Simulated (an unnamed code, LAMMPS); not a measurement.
# A ladder of settings on free surface of ionic liquid ethylammonium methanesulfonate at 400 K (95 atoms), part 2 of 4

One fixed geometry of free surface of ionic liquid ethylammonium methanesulfonate at 400 K (95 atoms) is solved on a ladder of settings. A setting counts as converged where the r.m.s. difference of forces stays under 1 % of the r.m.s. force.

unnamed code; Kohn-Sham DFT, PBE+D3(BJ), PAW (set soft_2), plane waves.

The cell: 15 C, 5 N, 55 H, 5 S and 15 O. The network of contacts between molecules at the start is that of the classical potential that made the cell. Beside vacuum, support functions can miss their usual error bounds without a warning. Only the Γ point is sampled, in a cell whose shortest periodic width is 9 Å.

So far. Step 3 (Plane-wave single point): The r.m.s. force component of 1.2 eV/Å sets the scale for the differences below.

### Step 4. Support functions medium

The cell is solved in localised support functions. Besides, the program derives a nominal cutoff of 464 eV for this run, against the reference's 420.

This step: Kohn-Sham DFT, PBE+D3(BJ), PAW (set soft_2), localised support functions (medium) (unnamed code).

input.yaml reads:

```yaml
crystal:
  lattice:
    - [8.96413, 0.0, 0.0]
    - [0.0, 8.96413, 0.0]
    - [0.0, 0.0, 21.78341]
  atoms:
    [... the 95 atom lines of step 3 ...]
kpoints:
  mp_grid: { grid: [1, 1, 1] }
hamiltonian:
  xc: pbe
  dispersion: d3bj
scf:
  occupations: { method: fixed }
  eigensolver: { kind: { support_functions: { accuracy: medium } } }
  mixing: { beta: 0.2 }
  max_iter: 150
output:
  forces: true
  populations: true
  dos:
    method: { smearing: { sigma: 0.1 } }
    de: 0.1
    projected: { site_lists: { C: [C], H: [H], "N": ["N"], O: [O], S: [S] } }
  eigenvalues: true
```

Launch:

```bash
$ dft run input.yaml --threads 4 --pin off --max-ram 8192MiB --backend cpu --events-out ev --progress --plain --runs-dir out
```

What it wrote:

```text
Warning: scf.eigensolver.kind.support_functions: disabling space-group detection — the functions' gradient is summed over unrotated k-points, so no spatial operation reduces the k-mesh or symmetrises the density; time reversal is kept, so that k and −k are solved as one point where they differ and the mesh holds both, and exact exchange and, on two spinor components, a DFT+U term hold to it where the run has them: [...]
Warning: basis.ecutwfc = 464 eV, auto-derived: no grid that the accuracy of the support functions lays serves the files at the lower one that their records recommend; a deck with other species or settings can derive another value
settings of this run that can trade accuracy for cost: scf.eigensolver.kind.support_functions [...]
[...]
Crystal: 95 atoms, lattice volume = 1750.420 Å³
Basis set: ecut = 464 eV, 39749 PW (Γ), exchange–correlation on 144×144×320 points (8 copies of the dense FFT grid, shifted against one another)
Bands: 156, of which v1, the nominal top of the filled ones, is band 130 counted from 1 (129 counted from 0)
Symmetry: 1 space group operations
k-points: 1
[...]
SCF iter   1: F=—  HF=-19601.942755 eV  |F-HF|=—  |Δ(HF+E_count)|=         —  Δρ=9.17e-2  dr2=1.53e2  ethr=1.00e-1
[...]
SCF iter  16: F=—  HF=-19587.954416 eV  |F-HF|=—  |Δ(HF+E_count)|=   4.00e-4  Δρ=1.12e-5  dr2=2.07e-6  ethr=3.60e-9  κ⁻¹=3.5e-5(r=7)
SCF iter  17: F=-19587.954562 eV  HF=-19587.954562 eV  |F-HF|=1.09e-7  |Δ(HF+E_count)|=   1.45e-4  Δρ=6.99e-6  dr2=7.97e-7  ethr=7.97e-10
SCF 1 converged in 17 iterations: F = -19587.957139 eV  dr2 = 7.97e-7
[...]
output.dos: on the support functions the solved levels are converged up to 6.234 eV from the Fermi level, so that the curves end at 5.584 eV, below the run's highest bands: a larger scf.n_extra_bands or scf.max_iter (beside forces or a stress its default or more) can extend them
SCF converged after 17 iterations
Stability not checked: this state was not tested for a lower state beside it, because the mixer in use, unlike msr1, does not test its closes by its own steps (another_mixer; see scf.mixing.algorithm and scf.lower_state_search)
Free energy (F): -19587.957139 eV
[...]
Internal energy: -19587.957139 eV  (E = F + TS)
E sigma→0 (E₀):  -19587.957139 eV
Fermi energy:    -2.483355 eV
[...]
Σ components = -19587.957139   (vs F -19587.957139, Δ=0.00e0)
--- Forces (eV/Å), atoms counted from 1 ---
  atom   1  C      0.04385464    -0.22058948    -2.69194545
  atom   2  C      0.09743923     0.24494893     1.27260270
  atom   3  N     -1.31391861    -0.01281417    -0.72986059
  atom   4  H      1.16879196     2.56145899     1.81482679
[...]
atom  95  H      1.54890630    -0.32008197    -0.82748737
  max |Σ_I F_I| component: 1.91e-3 eV/Å
--- Band table (eV) ---
[...]
--- Löwdin populations: 95 sites ---
  site symbol       q [e]
     0      C      4.5027
     1      C      4.1546
     2      N      5.3642
[...]
94      H      0.8029
  spilling = 0.019069 (of n_electrons = 260.000000)
[...]
```

It took 2 min on 4 threads of Arm Neoverse V2, shared host; peak memory 3.8 GiB.

The program notes that the band table was not solved further than the SCF left it and it switched symmetry off.

Keys that differ from the reference: support_functions.accuracy = "medium", scf.max_iter = 150 and scf.mixing.beta = 0.2.

Forces differ from the reference by 5.8 meV/Å r.m.s., 0.48 % of their size, within a tolerance of 1 %; the energy by -4.2 meV/atom. It took 2 min and 17 cycles; the reference's time can't be set against it, since the two runs asked for unlike analyses.

### Step 5. Isolated slab (cell lengthened by the program)

Periodic images along the normal couple through the vacuum; this run cuts them off.

This step: Kohn-Sham DFT, PBE+D3(BJ), PAW (set soft_2), plane waves (unnamed code).

input.yaml reads:

```yaml
crystal:
  lattice:
    - [8.96413, 0.0, 0.0]
    - [0.0, 8.96413, 0.0]
    - [0.0, 0.0, 21.78341]
  atoms:
    [... the 95 atom lines of step 3 ...]
  periodic: [true, true, false]
kpoints:
  mp_grid: { grid: [1, 1, 1] }
hamiltonian:
  xc: pbe
  dispersion: d3bj
scf:
  occupations: { method: fixed }
output:
  forces: true
  populations: true
  dos:
    method: { smearing: { sigma: 0.08 } }
    de: 0.1
    projected: { site_lists: { C: [C], H: [H], "N": ["N"], O: [O], S: [S] } }
  eigenvalues: true
  write_density: true
  write_potential: true
  volumetric_format: npy
```

What it wrote:

```text
Warning: crystal.periodic: the lattice vector that does not repeat stood 0.000° off the slab's normal, 21.783 Å along it as the deck builds it. The run solves the slab on a vector along the normal, 50.175 Å long, with every atom where it was (on the deck's vector they left 8.60 Å outside them, and the widest stretch free of ions among them is 0.73 Å). [...]
crystal.periodic: the lattice vector that does not repeat stood 0.000° off the slab's normal, 21.783 Å along it as the deck builds it. The run solves the slab on a vector along the normal, 50.175 Å long, with every atom where it was (on the deck's vector they left 8.60 Å outside them, [...]
[...]
Crystal: 95 atoms, lattice volume = 4031.872 Å³
Basis set: ecut = 420 eV, 78663 PW (Γ), exchange–correlation on 120×120×720 points (8 copies of the dense FFT grid, shifted against one another)
Bands: 225, of which v1, the nominal top of the filled ones, is band 130 counted from 1 (129 counted from 0)
Symmetry: 1 space group operations
[...]
k-points: 1
[...]
SCF iter   1: F=—  HF=-19587.658105 eV  |F-HF|=—  |Δ(HF+E_count)|=         —  Δρ=2.46e-3  dr2=3.78e-1  ethr=1.77e-3  ⟨swp⟩=5.0  Hψ=948  notcnv=0  defer=93
[...]
SCF iter   8: F=—  HF=-19587.548708 eV  |F-HF|=—  |Δ(HF+E_count)|=   1.33e-6  Δρ=3.37e-6  dr2=2.91e-7  ethr=8.78e-10  ⟨swp⟩=2.0  Hψ=263  notcnv=0  defer=93
SCF iter   9: F=-19587.548708 eV  HF=-19587.548708 eV  |F-HF|=4.30e-8  |Δ(HF+E_count)|=   2.47e-7  Δρ=1.30e-6  dr2=4.23e-8  ethr=3.85e-11  ⟨swp⟩=41.0  Hψ=3042  notcnv=0
SCF 1 converged in 9 iterations: F = -19587.548708 eV  dr2 = 4.23e-8
[...]
SCF converged after 9 iterations
Free energy (F): -19587.548708 eV
[...]
Internal energy: -19587.548708 eV  (E = F + TS)
E sigma→0 (E₀):  -19587.548708 eV
Fermi energy:    -5.197253 eV
[...]
Σ components = -19587.548708   (vs F -19587.548708, Δ=0.00e0)
--- Forces (eV/Å), atoms counted from 1 ---
  atom   1  C      0.05220122    -0.22078775    -2.70194452
  atom   2  C      0.08501448     0.24258127     1.27894430
  atom   3  N     -1.30899798    -0.00005608    -0.72489624
  atom   4  H      1.17248003     2.56957287     1.82278290
[...]
atom  95  H      1.54400393    -0.32066812    -0.82370579
  max |Σ_I F_I| component: 5.72e-5 eV/Å
--- Band table (eV) ---
[...]
° read free of the cell's end (the report's vacuum.weakly_bound_levels)
--- Löwdin populations: 95 sites ---
  site symbol       q [e]
     0      C      4.5028
     1      C      4.1547
     2      N      5.3645
[...]
94      H      0.8023
  spilling = 0.019051 (of n_electrons = 260.000000)
```

It took 33 s on 4 threads; peak memory 3.3 GiB; 2.1 min of CPU time.

The program notes that it set the height of the cell itself.

Forces differ from the reference by 3.5 meV/Å r.m.s., 0.29 % of their size; the energy by +0.059 meV/atom and the gap by -0.056 eV. It took 33 s and 9 cycles; the reference's time can't be set against it, since the two runs asked for unlike analyses.

The run gave:

* free energy: -19587.5487 eV
* free energy per atom: -206.1847 eV/atom
* SCF cycles: 9
* r.m.s. force component: 1.226 eV/Å
* longest force: 5.415 eV/Å
* Fermi energy: -5.197 eV
* gap (highest filled to lowest empty level): 4.125 eV
* potential 4.5 Å over the upper face: 5.299 eV
* potential 4.5 Å under the lower face: 5.095 eV
* spilling of the projection: 0.01905

Length of the force by element:

```
element  coordination  atoms  mean length of the force (eV/Å)  spread  least  most
      C           all     15                             2.48    1.10  0.558  4.22
      H           all     55                             1.21   0.693  0.276  3.36
      N           all      5                             2.65    1.38  0.786  4.71
      O           all     15                             2.21    1.23  0.275  4.63
      S           all      5                             3.35    1.68   1.38  5.41
```

Löwdin charges by element (they lack the spilled electrons, 0.052 e an atom on average):

| element | coordination | atoms | mean charge (e) | spread | least | most |
| --- | --- | --- | --- | --- | --- | --- |
| C | all | 15 | -0.427 | 0.219 | -0.702 | -0.138 |
| H | all | 55 | 0.244 | 0.0643 | 0.162 | 0.368 |
| N | all | 5 | -0.356 | 0.014 | -0.378 | -0.338 |
| O | all | 15 | -0.811 | 0.0158 | -0.840 | -0.786 |
| S | all | 5 | 2.37 | 0.0385 | 2.32 | 2.42 |

States in the cell by windows of 1 eV, zero at the Fermi level; the larger projections on atomic orbitals stand beside the total:

| from (eV) | to (eV) | total | O p | C p | H s | N p |
| --- | --- | --- | --- | --- | --- | --- |
| -10 | -9 | 6.2 | 0.9 | 0.7 | 1.5 | 1.3 |
| -9 | -8 | 17.9 | 2.2 | 2.0 | 4.1 | 6.6 |
| -8 | -7 | 8.2 | 0.9 | 1.3 | 1.5 | 2.7 |
| -7 | -6 | 18.7 | 4.4 | 5.4 | 2.6 | 2.2 |
| -6 | -5 | 29.1 | 8.3 | 8.1 | 4.2 | 2.2 |
| -5 | -4 | 24.3 | 3.9 | 11.6 | 6.5 | 1.1 |
| -4 | -3 | 24.9 | 4.5 | 11.7 | 6.8 | 1.1 |
| -3 | -2 | 24.8 | 16.3 | 3.8 | 3.1 | 0.6 |
| -2 | -1 | 22.3 | 17.6 | 2.4 | 0.9 | 0.2 |
| -1 | 0 | 14.5 | 12.9 | 0.9 | 0.2 | 0.1 |
| 0 | 1 | 1.3 | 1.3 | 0.0 | 0.0 | 0.0 |
| 1 | 4 | 0.0 | 0.0 | 0.0 | 0.0 | 0.0 |
| 4 | 5 | 5.9 | 0.1 | 0.2 | 1.8 | 0.0 |

The curve was stored every 0.10 eV, coarse against its broadening of 0.08 eV, so these counts are rough.

With fixed occupations the program's Fermi level is the highest filled level; weight inside the gap is the broadening of levels at its edges.

Between -24 and -10 eV lie 68 more states.

The levels nearest the highest filled one (over half full), pooled over k-points and spins:

| level less the highest filled one (eV) | occupation |
| --- | --- |
| -0.808 | 2 |
| -0.704 | 2 |
| -0.656 | 2 |
| -0.587 | 2 |
| -0.189 | 2 |
| 0 | 2 |
| 4.12 | 0 |
| 4.36 | 0 |
| 4.89 | 0 |
| 5.25 | 0 |
| 5.37 | 0 |
| 5.46 | 0 |

Planar average of the electrostatic potential energy along the normal, with the Fermi level as zero, after a running mean with a triangular window 4 Å wide at its base:

```csv
height (Å),potential energy (eV)
0.0,5.10
1.4,5.09
2.9,4.96
4.3,3.67
5.7,1.83
7.1,0.64
8.6,1.38
10.0,0.88
11.4,0.62
12.8,2.27
14.4,1.43
15.7,1.39
17.1,3.80
18.5,4.95
20.1,5.29
21.5,5.30
22.9,5.30
24.3,5.30
25.8,5.30
27.2,5.30
28.6,5.30
30.0,5.30
31.5,5.30
32.9,5.30
34.3,5.30
35.7,5.25
37.2,5.13
38.6,5.10
40.0,5.10
41.4,5.10
42.9,5.10
44.3,5.10
45.7,5.10
47.1,5.10
48.6,5.10
50.0,5.10
```

### Step 6. Functional HSE06+D3(BJ)

HSE06 mixes in a quarter of exact exchange at short range, which counters self-interaction, at a higher cost. Besides, the parameters of the dispersion term change with the functional.

This step: Kohn-Sham DFT, HSE06+D3(BJ), PAW (set soft_2), plane waves (unnamed code).

input.yaml: that of step 5 with these lines changed.

```diff
@@ -7,3 +7,2 @@
     [... the 95 atom lines of step 3 ...]
-  periodic: [true, true, false]
 kpoints:
@@ -11,3 +10,3 @@
 hamiltonian:
-  xc: pbe
+  xc: hse06
   dispersion: d3bj
@@ -17,3 +16,3 @@
   forces: true
-  populations: true
+  populations: intrinsic
   dos:
@@ -23,4 +22 @@
   eigenvalues: true
-  write_density: true
-  write_potential: true
-  volumetric_format: npy
```

What it wrote:

```text
exact exchange: scf.exx.singularity resolves to wigner_seitz, which cuts the screened interaction at the faces of the exchange supercell's Wigner-Seitz cell, so that each pair interacts once, at the shortest of its separations (the periodic images that this leaves out come, [...]
[...]
davidson cushion auto → on  (no smearing: the cushion is to keep the highest requested band from converging to the state above it; pin scf.eigensolver.cushion to override)
Crystal: 95 atoms, lattice volume = 1750.420 Å³
Basis set: ecut = 420 eV, 34105 PW (Γ), exchange–correlation on 120×120×300 points (8 copies of the dense FFT grid, shifted against one another)
Bands: 225, of which v1, the nominal top of the filled ones, is band 130 counted from 1 (129 counted from 0)
Symmetry: 1 space group operations
[...]
k-points: 1
[...]
SCF iter   1: F=—  HF=-19586.892795 eV  |F-HF|=—  |Δ(HF+E_count)|=         —  Δρ=3.79e-3  dr2=3.74e-1  ethr=1.77e-3  ⟨swp⟩=10.0  Hψ=1442  notcnv=0
[...]
iter 5 solved again at ethr=9.61e-8 eV; its pass at ethr=1.33e-6 eV (dr2=2.50e-4 eV) is discarded
SCF iter   5: F=-19586.796627 eV  HF=-19586.796438 eV  |F-HF|=1.89e-4  |Δ(HF+E_count)|=   8.97e-4  Δρ=1.51e-4  dr2=2.52e-4  ethr=9.61e-8  ⟨swp⟩=2.0  Hψ=1234  notcnv=0
SCF 1 stopped early in 5 iterations: F = -19586.796627 eV  dr2 = 2.52e-4
[...]
Exchange kernel: α = 0.2500, screened, ω = 0.2079 Å⁻¹, Wigner–Seitz truncation, v(0) = 905.3552 eV·Å³, q-mesh 1×1×1, nearest image of the exchange supercell L = 8.96 Å, pair-density grid 45×45×108, without the augmentation charges, whose exchange is taken in its separable form (sized by the pseudopotential files, 60×60×150 at the most)
Frozen-core exchange: fock
SCF iter   1: F=—  HF=-19588.470738 eV  |F-HF|=—  |Δ(HF+E_count)|=         —  Δρ=4.71e-3  dr2=3.15e-1  ethr=9.71e-7  ⟨swp⟩=15.0  Hψ=1468  notcnv=0
[...]
SCF iter   6: F=—  HF=-19588.439091 eV  |F-HF|=—  |Δ(HF+E_count)|=   2.00e-3  Δρ=2.02e-4  dr2=6.63e-4  ethr=1.15e-7  ⟨swp⟩=6.0  Hψ=870  notcnv=0
SCF iter   7: F=-19588.438891 eV  HF=-19588.438894 eV  |F-HF|=2.49e-6  |Δ(HF+E_count)|=   1.97e-4  Δρ=4.08e-5  dr2=1.77e-5  ethr=1.15e-7  ⟨swp⟩=5.0  Hψ=809  notcnv=0
SCF 2 stopped early in 7 iterations: F = -19588.438891 eV  dr2 = 1.77e-5
  Residual-converged pass: ⟨swp⟩=4.0  Hψ=600  notcnv=0  max |occ|·‖R‖ = 5.1e-6 eV (tolerance 6.7e-6 eV)  dr2=1.78e-5  dr2_onsite=8.16e-7  max |Δocc| = 0.0e0
[...]
hybrid outer 1: dexx = +8.567e-2 eV, tail = 1.01e-4 eV
[...]
Frozen-core exchange: fock
SCF iter   1: F=—  HF=-19588.437920 eV  |F-HF|=—  |Δ(HF+E_count)|=         —  Δρ=3.93e-5  dr2=1.96e-5  ethr=1.94e-7  ⟨swp⟩=6.0  Hψ=746  notcnv=0
[...]
SCF iter   4: F=-19588.437916 eV  HF=-19588.437916 eV  |F-HF|=7.40e-9  |Δ(HF+E_count)|=   7.56e-8  Δρ=1.08e-6  dr2=1.39e-8  ethr=1.28e-10  ⟨swp⟩=5.0  Hψ=799  notcnv=0
SCF 3 converged in 4 iterations: F = -19588.437916 eV  dr2 = 1.39e-8
[...]
hybrid outer 2: dexx = +1.237e-6 eV, tail = 3.99e-8 eV, Δε = 2.79e-3 eV (about 6.70e-5 eV left of the loop's levels), ΔF = 1.21e-2 eV/Å (tail 9.18e-4)
hybrid SCF converged: 2 outer / 11 inner (+5 warm-up), last move |dexx| = 1.24e-6 eV, tail = 3.99e-8 eV
[...]
Free energy (F): -19588.437916 eV
Frozen-core exchange: fock
[...]
Internal energy: -19588.437916 eV  (E = F + TS)
E sigma→0 (E₀):  -19588.437916 eV
Fermi energy:    -3.688756 eV
[...]
Σ components = -19588.437916   (vs F -19588.437916, Δ=0.00e0)
--- Forces (eV/Å), atoms counted from 1 ---
  atom   1  C      0.03812464    -0.29659276    -2.73703907
  atom   2  C      0.06481630     0.18124344     1.23981488
  atom   3  N     -1.32223627    -0.13009050    -0.77032012
  atom   4  H      1.14938125     2.44503621     1.65255138
[...]
atom  95  H      1.75123994    -0.33929701    -1.00997873
  max |Σ_I F_I| component: 5.48e-4 eV/Å
--- Band table (eV) ---
[...]
--- intrinsic populations: 95 sites ---
  site symbol       q [e]
     0      C      4.5755
     1      C      4.2069
     2      N      5.4692
[...]
94      H      0.8177
  spilling = -0.000000 (of n_electrons = 260.000000)
```

Run time: 2.4 min. Hardware: 4 threads; peak memory 3.3 GiB; 9.3 min of CPU time.

Forces differ from the reference by 308 meV/Å r.m.s., 25 % of their size; the gap by +1.4 eV. It took 2.4 min and 16 cycles; the reference's time can't be set against it, since the two runs asked for unlike analyses.

Numbers from this run:

| Quantity | Value |
| --- | --- |
| free energy | -19588.4379 eV |
| free energy per atom | -206.1941 eV/atom |
| SCF cycles | 16 |
| r.m.s. force component | 1.194 eV/Å |
| longest force | 5.425 eV/Å |
| Fermi energy | -3.689 eV |
| gap (highest filled to lowest empty level) | 5.625 eV |

Length of the force by element:

```csv
element,coordination,atoms,mean length of the force (eV/Å),spread,least,most
C,all,15,2.54,1.14,0.594,4.37
H,all,55,1.28,0.670,0.317,3.17
N,all,5,2.74,1.47,0.760,4.96
O,all,15,1.74,0.975,0.454,3.65
S,all,5,3.32,1.63,1.42,5.43
```

Intrinsic-atomic-orbital charges by element:

| element | coordination | atoms | mean charge (e) | spread | least | most |
| --- | --- | --- | --- | --- | --- | --- |
| C | all | 15 | -0.505 | 0.240 | -0.817 | -0.194 |
| H | all | 55 | 0.234 | 0.0702 | 0.147 | 0.365 |
| N | all | 5 | -0.459 | 0.0135 | -0.475 | -0.438 |
| O | all | 15 | -0.992 | 0.0173 | -1.03 | -0.964 |
| S | all | 5 | 2.38 | 0.037 | 2.33 | 2.42 |

Density of states as counts of states in windows of 1 eV (from the Fermi level), total and the larger projections:

| from (eV) | to (eV) | total | O p | C p | H s | N p |
| --- | --- | --- | --- | --- | --- | --- |
| -10 | -9 | 8.6 | 2.1 | 0.6 | 1.6 | 1.4 |
| -9 | -8 | 15.4 | 1.5 | 1.9 | 3.6 | 6.6 |
| -8 | -7 | 6.1 | 0.7 | 1.0 | 1.1 | 2.1 |
| -7 | -6 | 24.8 | 7.5 | 6.0 | 2.8 | 2.4 |
| -6 | -5 | 23.0 | 6.1 | 6.8 | 3.6 | 2.2 |
| -5 | -4 | 23.4 | 3.5 | 11.4 | 6.5 | 1.0 |
| -4 | -3 | 21.4 | 4.9 | 9.6 | 5.2 | 1.1 |
| -3 | -2 | 27.9 | 15.0 | 6.3 | 4.9 | 0.7 |
| -2 | -1 | 21.5 | 17.0 | 2.3 | 0.9 | 0.2 |
| -1 | 0 | 16.4 | 14.0 | 1.4 | 0.3 | 0.1 |
| 0 | 1 | 1.5 | 1.5 | 0.0 | 0.0 | 0.0 |
| 1 | 5 | 0.0 | 0.0 | 0.0 | 0.0 | 0.0 |

The curve was stored every 0.100 eV, coarse against its broadening of 0.08 eV, so these counts are rough.

With fixed occupations the program's Fermi level is the highest filled level; weight inside the gap is the broadening of levels at its edges.

Between -25 and -10 eV lie 70 more states.

The levels nearest the highest filled one (over half full), pooled over k-points and spins:

| level less the highest filled one (eV) | occupation |
| --- | --- |
| -0.764 | 2 |
| -0.659 | 2 |
| -0.610 | 2 |
| -0.376 | 2 |
| -0.165 | 2 |
| 0 | 2 |
| 5.63 | 0 |
| 5.82 | 0 |
| 6.43 | 0 |
| 7.00 | 0 |
| 7.08 | 0 |
| 7.15 | 0 |

[end of part 2 of 4]

[Logs are printed without paths, hosts, clocks, repeated set-up lines and the standing remarks that a program may print on its own settings, such as how far it seeks lower states.]

[Hosts, paths, dates, database ids (printed as entryN), source tags and the programs' standing remarks are cut or masked in the printed files.]
